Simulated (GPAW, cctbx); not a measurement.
# What do these deviations say about the bonding?

HgTe, F-43m (no. 216), a = 6.6551 Å, b = 6.6551 Å, c = 6.6551 Å, α = 90.00°, β = 90.00°, γ = 90.00°.

```csv
atom,mult.,x,y,z
Hg1,4,0,0,0
Te1,4,1/4,3/4,3/4
```

The structure was built from the zinc-blende structure type, with a starting volume within about 10 % of a database entry's, and then relaxed; it need not be the stable form.

Absolute values of the static structure factors of the conventional cell from DFT (PBE, GPAW) against free spherical atoms, in electrons:

```
hkl  d (Å)  free atoms  crystal
111  3.842      348.22   348.13
020  3.328      109.20   108.64
022  2.353      431.57   431.24
131  2.007      299.41   299.10
222  1.921       99.97   100.16
040  1.664      384.54   384.47
133  1.527      270.84   271.16
042  1.488       92.83    93.03
242  1.359      352.72   352.96
333  1.281      250.41   250.58
```

**Question.** Which way does charge move, and which reflections show it best?

Project each element's phase sum on the total phase. At low angle |F| should rise if density moves to atoms that scatter in phase and fall if it moves to atoms that scatter against it.

| hkl | Hg in phase | Te in phase | change (e) | (%) |
| --- | --- | --- | --- | --- |
| 111 | +3.4 | +2.1 | -0.09 | 0.0 |
| 020 | +4.0 | -4.0 | -0.56 | -0.5 |
| 022 | +4.0 | +4.0 | -0.34 | -0.1 |
| 131 | +3.4 | +2.1 | -0.31 | -0.1 |
| 222 | +4.0 | -4.0 | +0.19 | +0.2 |
| 040 | +4.0 | +4.0 | -0.07 | 0.0 |
| 133 | +3.4 | +2.1 | +0.32 | +0.1 |
| 042 | +4.0 | -4.0 | +0.19 | +0.2 |

Low-angle reflections that set elements apart and change by more than 0.05 e: 020 and 222. The real-space density gives Voronoi charges Hg +0.17, Te -0.17 e. The signs that these charges predict hold for 020 and fail for 222, so the simple rule can't give the direction here. The reflections see the density near the nuclei and the atoms' change of size and shape; Voronoi cells count what crosses the midplanes.

Wall times of the underlying runs (HgTe), all on 1 thread of Intel Xeon at 2.80GHz (Skylake/Cascade Lake), shared host:

| program | run | level | atoms | k-mesh | cutoff | wall time |
| --- | --- | --- | --- | --- | --- | --- |
| GPAW | relaxation | PBE | 2 | 5×5×5 | 570 eV | 72 s |
| GPAW | SCF and density | PBE | 2 | 6×6×6 | 450 eV | 20 s |
| cctbx | structure factors | – | – | – | – | 0.48 s |

Each time is that of one step. Some steps read the files of earlier runs, which need not all be listed here.

[Outputs are excerpts: Python notices, other lines and further rows are left out; steps that failed or that the build refused (PBEsol, TPSS) are not shown.]

[Logs are printed without paths, hosts, clocks, repeated set-up lines and the standing remarks that a program may print on its own settings, such as how far it seeks lower states.]
